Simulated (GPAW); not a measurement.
# Work function of puckered GeS monolayer at several levels

Aim: the work function of both faces of puckered GeS monolayer, and its spread over functionals and bases. Where a layer proves gapped, the work function hangs on where the smearing puts the Fermi level, and the band edges take its place.

Program: GPAW 26.7.0. Level of theory: GPAW, PAW setups; layer in a repeated cell with vacuum, relaxation of atoms and in-plane cell, in the first sound run; inputs show where later runs differ. Results are calculated unless marked as measured.

Report form: the programs' logs are mostly left out.

**1. Starting point**

The cell holds 4 atoms: 2 Ge and 2 S. Its edges and angles: a = 4.470 Å, b = 3.670 Å, c = 16.440 Å, α = 90.0°, β = 90.0°, γ = 90.0°. Vacuum lies along c.

**2. Relaxation**

The atoms are relaxed first, since the surface dipole, and with it the work function, follows the positions of the outer layers.

The input, run.py:

```python
import json
import numpy as np
from ase import Atoms
from ase.filters import FrechetCellFilter
from ase.optimize import BFGS
from gpaw import GPAW, PW

slab = Atoms(
    ['Ge', 'S', 'S', 'Ge'],
    positions=[
        [0.26820, 0.00000, 7.00000],
        [1.96680, 1.83500, 7.10000],
        [4.20180, 0.00000, 9.34000],
        [2.50320, 1.83500, 9.44000]],
    cell=[[4.47, 0.0, 0.0], [0.0, 3.67, 0.0], [0.0, 0.0, 16.44]],
    pbc=[True, True, True])

slab.calc = GPAW(mode=PW(600), xc='PBE', kpts={'size': (6, 8, 1), 'gamma': True},
                 occupations={'name': 'fermi-dirac', 'width': 0.05}, nbands='200%',
                 convergence={'density': 1e-05}, maxiter=200,
                 symmetry={'tolerance': 1e-3}, txt='slab.txt')
result = {}
# The in-plane cell is free; stress needs a cell that repeats along all three vectors
path = []
opt = BFGS(FrechetCellFilter(slab, mask=[1, 1, 0, 0, 0, 1]), maxstep=0.2)
opt.attach(lambda: path.append((slab.get_potential_energy(), slab.positions.tolist(), slab.get_forces().tolist())))
result['relaxed'] = bool(opt.run(fmax=0.02, steps=45))
result['path'] = path
result['cell'] = slab.cell.tolist()
print('in-plane lattice', slab.cell.cellpar().round(4)[[0, 1, 5]])
energy = slab.get_potential_energy()
fermi = slab.calc.get_fermi_level()
v = slab.calc.get_electrostatic_potential().mean((0, 1)) - fermi
n = slab.calc.get_pseudo_density().mean((0, 1))
L = slab.cell[2, 2]
z = np.arange(len(v)) * L / len(v)
low, high = slab.positions[:, 2].min(), slab.positions[:, 2].max()
below, above = np.interp([low - 4.8, high + 4.8], z, v)
slopes = [np.interp(x, z, np.gradient(v, z)) for x in (low - 4.8, high + 4.8)]
eps = np.array([[slab.calc.get_eigenvalues(k, s) for k in range(len(slab.calc.get_ibz_k_points()))]
                for s in range(slab.calc.get_number_of_spins())]) - fermi
top, bottom = eps[eps < 0].max(), eps[eps > 0].min()
dipole = slab.get_dipole_moment()[2]
print(f'energy {energy:.4f} eV, Fermi level {fermi:.4f} eV, dipole {dipole:.5f} e A')
print(f'potential 4.8 A off the faces, from the Fermi level: lower {below:.4f} eV, upper {above:.4f} eV')
print(f'slope of the potential there: lower {slopes[0]:.5f}, upper {slopes[1]:.5f} eV/A')
print(f'nearest levels on the mesh: {top:.4f} and {bottom:.4f} eV')
print('magnetic moment', round(slab.get_magnetic_moment(), 3))
result.update(energy=energy, fermi=fermi, dipole=dipole, below=below, above=above, slopes=slopes, edges=[top, bottom],
              z=z.tolist(), v=v.tolist(), n=n.tolist(), positions=slab.positions.tolist(),
              forces=slab.get_forces(apply_constraint=False).tolist(), moments=slab.get_magnetic_moments().tolist())
json.dump(result, open('result.json', 'w'))
```

Started as:

```sh
$ OMP_NUM_THREADS=1 OPENBLAS_NUM_THREADS=1 python run.py
```

The job ended after 7.4 min (1 thread of Arm Neoverse V1, shared host; peak memory 0.41 GiB).

Numbers from this step:

- dipole along the normal: 0.001031 e·Å
- levels nearest the Fermi level on the mesh: -0.8927, 0.8673 eV from the Fermi level

The electrostatic potential energy of an electron (without an applied field's), less the Fermi level, planar mean by z:

```csv
z (Å),"electrostatic potential energy of an electron (without an applied field's), less the Fermi level, planar mean (eV)"
0.0,4.20
0.5,4.20
1.0,4.20
1.5,4.20
2.0,4.20
2.5,4.20
3.0,4.20
3.5,4.20
4.0,4.19
4.5,4.17
5.0,4.06
5.5,3.60
6.0,1.66
6.5,-5.87
7.0,-19.1
7.5,-8.89
8.0,0.258
8.5,-0.244
9.0,-10.8
9.5,-18.2
10.0,-4.45
10.5,2.05
11.0,3.70
11.5,4.08
12.0,4.17
12.5,4.19
13.0,4.20
13.5,4.20
14.0,4.20
14.5,4.20
15.0,4.20
15.5,4.20
16.0,4.20
```

The pseudo valence density, planar mean oscillates, so the rows of the table below give means over windows of 0.86 Å about each position, cut where the curve ends. Its maxima inside the range that stand out by 2 % of the span (Å: e/Å³): 6.51: 0.316, 7.36: 0.367, 9.08: 0.367, 9.93: 0.316. Its minima: 7.02: 0.217, 8.22: 0.177, 9.42: 0.217.

Table of pseudo valence density, planar mean by z; means over each step:

```csv
z (Å),"pseudo valence density, planar mean (e/Å³)"
3.01,2.6e-5
3.87,3.2e-4
4.73,0.00392
5.59,0.0468
6.45,0.247
7.31,0.299
8.17,0.209
9.03,0.303
9.89,0.257
10.75,0.0617
11.61,0.00530
12.47,4.3e-4
13.33,3.5e-5
```

The relaxation lowered the energy of the cell by 0.0147 eV (energies extrapolated to zero smearing; the optimiser's log prints free energies). The largest force left on a free atom is 0.018 eV/Å.

**3. Plane waves, PBE**

The work function is the vacuum plateau of the electrostatic potential less the Fermi level; a dipole layer lets the two faces have plateaus of their own.

This step: GPAW, PAW setups; slab in vacuum (GPAW 26.7.0).

The cell differs from the one that the last finished run ended in (c 16.440 → 16.560 Å).

run.py, as its differences from that of step 2:

```diff
@@ -3,4 +3,2 @@
 from ase import Atoms
-from ase.filters import FrechetCellFilter
-from ase.optimize import BFGS
 from gpaw import GPAW, PW
@@ -10,22 +8,15 @@
     positions=[
-        [0.26820, 0.00000, 7.00000],
-        [1.96680, 1.83500, 7.10000],
-        [4.20180, 0.00000, 9.34000],
-        [2.50320, 1.83500, 9.44000]],
-    cell=[[4.47, 0.0, 0.0], [0.0, 3.67, 0.0], [0.0, 0.0, 16.44]],
-    pbc=[True, True, True])
+        [0.28210, 0.00000, 7.00000],
+        [1.93072, 1.83303, 7.20259],
+        [4.14356, 0.00000, 9.35780],
+        [2.49495, 1.83303, 9.56041]],
+    cell=[[4.42568, 0.0, 0.0], [-0.0, 3.66606, 0.0], [0.0, 0.0, 16.5604]],
+    pbc=[True, True, False])
 
-slab.calc = GPAW(mode=PW(600), xc='PBE', kpts={'size': (6, 8, 1), 'gamma': True},
+slab.calc = GPAW(mode=PW(400), xc='PBE', kpts={'size': (6, 8, 1), 'gamma': True},
                  occupations={'name': 'fermi-dirac', 'width': 0.05}, nbands='200%',
                  convergence={'density': 1e-05}, maxiter=200,
+                 poissonsolver={'dipolelayer': 'xy'},
                  symmetry={'tolerance': 1e-3}, txt='slab.txt')
 result = {}
-# The in-plane cell is free; stress needs a cell that repeats along all three vectors
-path = []
-opt = BFGS(FrechetCellFilter(slab, mask=[1, 1, 0, 0, 0, 1]), maxstep=0.2)
-opt.attach(lambda: path.append((slab.get_potential_energy(), slab.positions.tolist(), slab.get_forces().tolist())))
-result['relaxed'] = bool(opt.run(fmax=0.02, steps=45))
-result['path'] = path
-result['cell'] = slab.cell.tolist()
-print('in-plane lattice', slab.cell.cellpar().round(4)[[0, 1, 5]])
 energy = slab.get_potential_energy()
```

Wall time 38 s (1 thread); peak memory 0.22 GiB.

Numbers from this step:

```yaml
dipole_along_the_normal: 0.001035 e·Å
levels_nearest_the_fermi_level_on_the_mesh: -0.8919, 0.8691 eV from the Fermi level
upper_work_function: 4.202 eV
lower_work_function: 4.202 eV
upper_ionisation_energy: 5.094 eV
```

Table of electrostatic potential energy of an electron (without an applied field's), less the Fermi level, planar mean by z:

```csv
z (Å),"electrostatic potential energy of an electron (without an applied field's), less the Fermi level, planar mean (eV)"
0,4.20
1,4.20
2,4.20
3,4.20
4,4.20
5,4.09
6,2.07
7,-18.1
8,-0.259
9,-8.85
10,-5.91
11,3.60
12,4.17
13,4.20
14,4.20
15,4.20
16,4.20
```

The pseudo valence density, planar mean oscillates, so the rows of the table below give means over windows of 0.83 Å about each position, cut where the curve ends. Its maxima inside the range that stand out by 2 % of the span (Å: e/Å³): 6.62: 0.323, 7.45: 0.370, 9.11: 0.370, 9.94: 0.323. Its minima: 7.04: 0.213, 8.28: 0.177, 9.52: 0.213.

The pseudo valence density, planar mean by z; means over each step:

```csv
z (Å),"pseudo valence density, planar mean (e/Å³)"
2.90,1.6e-5
3.73,1.8e-4
4.56,0.00200
5.39,0.0226
6.22,0.182
7.05,0.282
7.88,0.259
8.71,0.266
9.54,0.279
10.37,0.170
11.20,0.0203
12.03,0.00179
12.86,1.6e-4
13.69,1.4e-5
```

The layer is gapped, so the Fermi level lies somewhere inside the gap, set by smearing and numerics, and these work functions are no property of the material; the band edges below the vacuum level are. The potential is flat to 2.6e-4 eV/Å where it is read, so the vacuum is wide enough.

**4. Self-consistent run: xc = "LDA"**

The same geometry under LDA, to see how far the functional moves the levels against the vacuum.

run.py, as its differences from that of step 3:

```diff
@@ -15,3 +15,3 @@
 
-slab.calc = GPAW(mode=PW(400), xc='PBE', kpts={'size': (6, 8, 1), 'gamma': True},
+slab.calc = GPAW(mode=PW(400), xc='LDA', kpts={'size': (6, 8, 1), 'gamma': True},
                  occupations={'name': 'fermi-dirac', 'width': 0.05}, nbands='200%',
```

The job ended after 35 s (1 thread; peak memory 0.21 GiB).

This step gave:

* dipole along the normal: 0.001054 e·Å
* levels nearest the Fermi level on the mesh: -0.8234, 0.8071 eV from the Fermi level
* upper work function: 4.485 eV
* lower work function: 4.486 eV
* upper ionisation energy: 5.309 eV

Electrostatic potential energy of an electron (without an applied field's), less the Fermi level, planar mean against z:

```csv
z (Å),"electrostatic potential energy of an electron (without an applied field's), less the Fermi level, planar mean (eV)"
0.0,4.49
0.5,4.49
1.0,4.49
1.5,4.49
2.0,4.49
2.5,4.49
3.0,4.49
3.5,4.48
4.0,4.48
4.5,4.46
5.0,4.37
5.5,3.99
6.0,2.35
6.5,-4.17
7.0,-17.8
7.5,-10.5
8.0,0.0583
8.5,0.586
9.0,-8.52
9.5,-18.7
10.0,-5.63
10.5,1.92
11.0,3.89
11.5,4.35
12.0,4.45
12.5,4.48
13.0,4.48
13.5,4.48
14.0,4.49
14.5,4.49
15.0,4.49
15.5,4.49
16.0,4.49
```

The pseudo valence density, planar mean by z:

```csv
z (Å),"pseudo valence density, planar mean (e/Å³)"
0.00,-3.8e-6
0.62,3.6e-6
1.04,3.2e-6
1.66,-1.9e-6
2.28,2.5e-6
2.90,1.1e-5
3.31,3.8e-5
3.93,2.2e-4
4.55,0.00145
5.18,0.00916
5.59,0.0305
6.21,0.165
6.83,0.272
7.25,0.290
7.87,0.251
8.49,0.195
9.11,0.372
9.52,0.213
10.14,0.260
10.76,0.0548
11.18,0.0168
11.80,0.00268
12.42,4.2e-4
13.04,6.3e-5
13.46,1.7e-5
14.08,2.8e-6
14.70,2.3e-6
15.32,-2.8e-6
15.73,-3.4e-6
16.35,3.8e-6
```

Force by atom:

```csv
atom,x (eV/Å),y (eV/Å),z (eV/Å),size
Ge1,0.134,0.000,0.367,0.390
S2,-0.134,0.000,0.255,0.288
S3,-0.134,0.000,-0.255,0.288
Ge4,0.134,0.000,-0.367,0.391
```

The highest filled level lies 0.823 eV under the Fermi level, so the ionisation energy from the upper face is 4.485 + 0.823 = 5.309 eV, against 5.094 eV in the base run.

**5. Self-consistent run: xc = "vdW-DF2"**

The same geometry under vdW-DF2, to see how far the functional moves the levels against the vacuum (the van der Waals functionals take revPBE setups).

run.py, as its differences from that of step 4:

```diff
@@ -15,3 +15,3 @@
 
-slab.calc = GPAW(mode=PW(400), xc='LDA', kpts={'size': (6, 8, 1), 'gamma': True},
+slab.calc = GPAW(mode=PW(400), xc='vdW-DF2', kpts={'size': (6, 8, 1), 'gamma': True},
                  occupations={'name': 'fermi-dirac', 'width': 0.05}, nbands='200%',
```

It took 48 s on 1 thread; peak memory 0.37 GiB.

This step gave:

```
dipole along the normal                    : 0.001032 e·Å
levels nearest the Fermi level on the mesh : -0.3820, 0.3405 eV from the Fermi level
upper work function                        : 5.032 eV
lower work function                        : 5.032 eV
upper ionisation energy                    : 5.414 eV
```

The highest filled level lies 0.382 eV under the Fermi level, so the ionisation energy from the upper face is 5.032 + 0.382 = 5.414 eV, against 5.094 eV in the base run. The gap on the mesh falls from 1.76 to 0.722 eV, more than a change of this kind should bring; an empty state of the vacuum under the conduction band is the likely cause.

**6. Self-consistent run: xc = "revPBE"**

The same geometry under revPBE, to see how far the functional moves the levels against the vacuum.

run.py, as its differences from that of step 5:

```diff
@@ -15,3 +15,3 @@
 
-slab.calc = GPAW(mode=PW(400), xc='vdW-DF2', kpts={'size': (6, 8, 1), 'gamma': True},
+slab.calc = GPAW(mode=PW(400), xc='revPBE', kpts={'size': (6, 8, 1), 'gamma': True},
                  occupations={'name': 'fermi-dirac', 'width': 0.05}, nbands='200%',
```

Elapsed: 38 s, on 1 thread; peak memory 0.22 GiB.

This step gave:

```
dipole along the normal                    : 0.001031 e·Å
levels nearest the Fermi level on the mesh : -0.9191, 0.8938 eV from the Fermi level
upper work function                        : 4.090 eV
lower work function                        : 4.090 eV
upper ionisation energy                    : 5.009 eV
```

Electrostatic potential energy of an electron (without an applied field's), less the Fermi level, planar mean against z:

```csv
z (Å),"electrostatic potential energy of an electron (without an applied field's), less the Fermi level, planar mean (eV)"
0.0,4.09
0.5,4.09
1.0,4.09
1.5,4.09
2.0,4.09
2.5,4.09
3.0,4.09
3.5,4.09
4.0,4.08
4.5,4.06
5.0,3.97
5.5,3.60
6.0,1.97
6.5,-4.54
7.0,-18.2
7.5,-10.9
8.0,-0.356
8.5,0.174
9.0,-8.96
9.5,-19.1
10.0,-6.00
10.5,1.54
11.0,3.50
11.5,3.95
12.0,4.06
12.5,4.08
13.0,4.09
13.5,4.09
14.0,4.09
14.5,4.09
15.0,4.09
15.5,4.09
16.0,4.09
```

The highest filled level lies 0.919 eV under the Fermi level, so the ionisation energy from the upper face is 4.090 + 0.919 = 5.009 eV, against 5.094 eV in the base run.

**7. Self-consistent run: xc = "RPBE"**

The same geometry under RPBE, to see how far the functional moves the levels against the vacuum.

run.py, as its differences from that of step 6:

```diff
@@ -15,3 +15,3 @@
 
-slab.calc = GPAW(mode=PW(400), xc='revPBE', kpts={'size': (6, 8, 1), 'gamma': True},
+slab.calc = GPAW(mode=PW(400), xc='RPBE', kpts={'size': (6, 8, 1), 'gamma': True},
                  occupations={'name': 'fermi-dirac', 'width': 0.05}, nbands='200%',
```

Wall time 39 s (1 thread); peak memory 0.22 GiB.

Numbers from this step:

| Quantity | Value |
| --- | --- |
| dipole along the normal | 0.001030 e·Å |
| levels nearest the Fermi level on the mesh | -0.9264, 0.9044 eV from the Fermi level |
| upper work function | 4.083 eV |
| lower work function | 4.083 eV |

The electrostatic potential energy of an electron (without an applied field's), less the Fermi level, planar mean by z:

```csv
z (Å),"electrostatic potential energy of an electron (without an applied field's), less the Fermi level, planar mean (eV)"
0.0,4.08
0.5,4.08
1.0,4.08
1.5,4.08
2.0,4.08
2.5,4.08
3.0,4.08
3.5,4.08
4.0,4.08
4.5,4.05
5.0,3.96
5.5,3.58
6.0,1.95
6.5,-4.57
7.0,-18.2
7.5,-11.0
8.0,-0.392
8.5,0.139
9.0,-9.00
9.5,-19.2
10.0,-6.04
10.5,1.52
11.0,3.48
11.5,3.94
12.0,4.05
12.5,4.07
13.0,4.08
13.5,4.08
14.0,4.08
14.5,4.08
15.0,4.08
15.5,4.08
16.0,4.08
```

The highest filled level lies 0.926 eV under the Fermi level, so the ionisation energy from the upper face is 4.083 + 0.926 = 5.009 eV, against 5.094 eV in the base run.

**8. OptPBE vdW: xc = "optPBE-vdW"**

The same geometry under optPBE-vdW, to see how far the functional moves the levels against the vacuum (the van der Waals functionals take revPBE setups).

run.py, as its differences from that of step 7:

```diff
@@ -15,3 +15,3 @@
 
-slab.calc = GPAW(mode=PW(400), xc='RPBE', kpts={'size': (6, 8, 1), 'gamma': True},
+slab.calc = GPAW(mode=PW(400), xc='optPBE-vdW', kpts={'size': (6, 8, 1), 'gamma': True},
                  occupations={'name': 'fermi-dirac', 'width': 0.05}, nbands='200%',
```

Elapsed: 48 s, on 1 thread; peak memory 0.37 GiB.

This step gave:

```yaml
dipole_along_the_normal: 0.001032 e·Å
levels_nearest_the_fermi_level_on_the_mesh: -0.9036, 0.8772 eV from the Fermi level
upper_work_function: 4.380 eV
lower_work_function: 4.380 eV
upper_ionisation_energy: 5.284 eV
```

Table of electrostatic potential energy of an electron (without an applied field's), less the Fermi level, planar mean by z:

z (Å), electrostatic potential energy of an electron (without an applied field's), less the Fermi level, planar mean (eV) and a bar from the least value:
```
        0        4.4 ##############################
        1        4.4 ##############################
        2        4.4 ##############################
        3        4.4 ##############################
        4        4.4 ##############################
        5        4.2 ##############################
        6        2.2 ###########################
        7      -18.1 
        8       -0.3 ########################
        9       -8.8 ############
       10       -5.9 ################
       11        3.7 #############################
       12        4.3 ##############################
       13        4.4 ##############################
       14        4.4 ##############################
       15        4.4 ##############################
       16        4.4 ##############################
```

The highest filled level lies 0.904 eV under the Fermi level, so the ionisation energy from the upper face is 4.380 + 0.904 = 5.284 eV, against 5.094 eV in the base run.

**9. Real-space grid: mode = "fd"**

A real-space grid is a second complete basis, so it checks the plane-wave result.

run.py, as its differences from that of step 8:

```diff
@@ -3,3 +3,3 @@
 from ase import Atoms
-from gpaw import GPAW, PW
+from gpaw import GPAW
 
@@ -15,3 +15,3 @@
 
-slab.calc = GPAW(mode=PW(400), xc='optPBE-vdW', kpts={'size': (6, 8, 1), 'gamma': True},
+slab.calc = GPAW(mode='fd', h=0.18, xc='PBE', kpts={'size': (6, 8, 1), 'gamma': True},
                  occupations={'name': 'fermi-dirac', 'width': 0.05}, nbands='200%',
```

The job ended after 2.1 min (1 thread; peak memory 0.58 GiB).

Numbers from this step:

```
dipole along the normal                    : 4.43e-6 e·Å
levels nearest the Fermi level on the mesh : -0.8903, 0.8692 eV from the Fermi level
upper work function                        : 4.202 eV
lower work function                        : 4.203 eV
upper ionisation energy                    : 5.093 eV
```

The highest filled level lies 0.890 eV under the Fermi level, so the ionisation energy from the upper face is 4.202 + 0.890 = 5.093 eV, against 5.094 eV in the base run.

(Continued in part 2 of 2.)

[Logs are printed without paths, hosts, clocks, repeated set-up lines and the standing remarks that a program may print on its own settings, such as how far it seeks lower states.]

[Hosts, paths, dates, database ids (printed as entryN), source tags and the programs' standing remarks are cut or masked in the printed files.]
